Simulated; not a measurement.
Consider ReTe2 (1T sheet).

The cell holds 3 atoms: 1 Re and 2 Te. Its edges and angles: a = 3.757 Å, b = 3.757 Å, c = 30.489 Å, α = 90.0°, β = 90.0°, γ = 120.0°. Vacuum lies along c.

```xyz
3
Lattice="0.0000 2.6568 2.6568 2.6568 -2.6568 0.0000 17.6026 17.6026 -17.6026" Properties=species:S:1:pos:R:3
Re    5.5842    5.5842   -5.5842
Te    8.2565    5.5997   -5.5997
Te    5.5687    5.5687   -2.9120
```

The structure was relaxed with PBEsol. The structure was generated from a model, not taken from a measurement. The runs that relaxed it are not among those shown. The program's search for lower electronic states was switched off, so nothing shows that the state found is the lowest. Spin-orbit coupling is left out unless a run names it. PAW set soft_2, made with PBE.

A constrained-RPA run (non-magnetic PBEsol; Re t2g + anion p, bands v8 to c1, 6×6×1 mesh, medium accuracy) builds 9 functions on bands 7.1 eV wide, with 15.0 electrons in the window. The bare on-site interaction is 12.3 eV and the bare J 0.49 eV.

Question: What U and J survive the screening?

On the Re t2g shell, U = 3.46 eV (28 % of the bare value), U′ = 2.73 eV, J = 0.35 eV.

The parent state is non-magnetic and the interaction static (zero frequency); U depends on the window and the orbitals, so it belongs to this model alone. Spin-orbit coupling, which is strong for atoms this heavy, is left out. A window that holds the anion p bands defines a model with explicit ligands; its U belongs to that model and is not the U of DFT+U.

Cost of the run (SCF and constrained RPA, PBEsol, ReTe2, 3 atoms, k-mesh 6×6×1, cutoff 420 eV, screening k-mesh 6×6×1): 6.1 min of wall time on 8 threads of Arm Neoverse V2, shared host.

[Paths, hosts, dates, memory and timing lines, banners, echoed tables and standing remarks are left out of the program output.]

[Logs are printed without paths, hosts, clocks, repeated set-up lines and the standing remarks that a program may print on its own settings, such as how far it seeks lower states.]

[Runs of the session that timed out or met a known fault of the program may be left out.]

[Hosts, paths, dates, database ids (printed as entryN), source tags and the programs' standing remarks are cut or masked in the printed files.]
